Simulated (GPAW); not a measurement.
## 2H-NbOSe monolayer: dipole along the normal against field, fitted and tested on a withheld row

System: 2H-NbOSe monolayer, 1 Se, 1 Nb and 1 O in the cell. Cell as run: a = 3.199, b = 3.199, c = 16.822 Å, angles 90.0, 90.0, 120.0°, 3 atoms. From the study “Screening of a field by 2H-NbOSe monolayer”.

Method: GPAW, PAW setups; layer in a repeated cell with vacuum, relaxation of atoms and in-plane cell; induced dipole against applied field (GPAW 26.7.0). Settings shared by all rows: cutoff 500 eV. The relaxation of atoms and cell ran in a fully periodic cell without the dipole layer, so the atoms of this polar layer felt a small spurious field. The cell holds an odd number of electrons, so without spin polarisation it must come out metallic and without a moment, whatever its true state. The layer's cell and atoms come from the relaxation; spin-orbit coupling and temperature are left out.

The table, with one value held back:

| field (V/Å) | dipole along the normal (e·Å) |
| --- | --- |
| -0.2 | -0.0594 |
| -0.1 | -0.0374 |
| -0.05 | -0.0263 |
| 0 | -0.0151 |
| 0.05 | ? |
| 0.1 | 0.0068 |
| 0.2 | 0.0289 |
| 0.3 | 0.0510 |

**Question.** Fit the rows given and predict the dipole along the normal at field = 0.05 V/Å.

**Law.** In a weak field the induced dipole is proportional to the field, so the points should lie on a straight line whose intercept is the permanent dipole. In symbols, p = c0 + c1 F, with dipole along the normal in e·Å.

**Fit.** Least squares on 7 rows: the means are 0.0357143 for F and -0.00735714 for the value; the sums about the means are Sxx = 0.183571 and Sxy = 0.0405343. So c1 = Sxy/Sxx = 0.220809 and c0 = -0.00735714 − c1 × 0.0357143 = -0.015243.

| field (V/Å) | computed | fit | computed − fit |
| --- | --- | --- | --- |
| -0.2 | -0.0594 | -0.05940 | 0.00000 |
| -0.1 | -0.0374 | -0.03732 | -0.00008 |
| -0.05 | -0.0263 | -0.02628 | -0.00002 |
| 0 | -0.0151 | -0.01524 | 0.00014 |
| 0.1 | 0.0068 | 0.00684 | -0.00004 |
| 0.2 | 0.0289 | 0.02892 | -0.00002 |
| 0.3 | 0.0510 | 0.05100 | 0.00000 |

The slope, 0.221 e Å²/V, is the response of the cell; times 14.40 eV Å it is a polarisability volume α of 3.18 Å³. Over the cell's area of 8.864 Å², 4πα/A = 4.51 Å, which in a slab model is d (1 − 1/ε).

**Prediction.** At field = 0.05 V/Å the law predicts -0.00420 e·Å. The computed value is -0.0043 e·Å, 0.00010 below the prediction. The row lies between fitted rows, so this is an interpolation. The miss is 1.5 times the rms residual of the fit, 0.00006.

Wall times in the study that this comes from, which may hold more runs than are used here (GPAW, whole script, PBE, NbSeO, 3 atoms, k-mesh 12×12, cutoff 500 eV): 8 runs, 36 s to 2.2 min each, on 1 thread of Arm Neoverse V1, shared host.

[Hosts, paths, dates, database ids (printed as entryN), source tags and the programs' standing remarks are cut or masked in the printed files.]
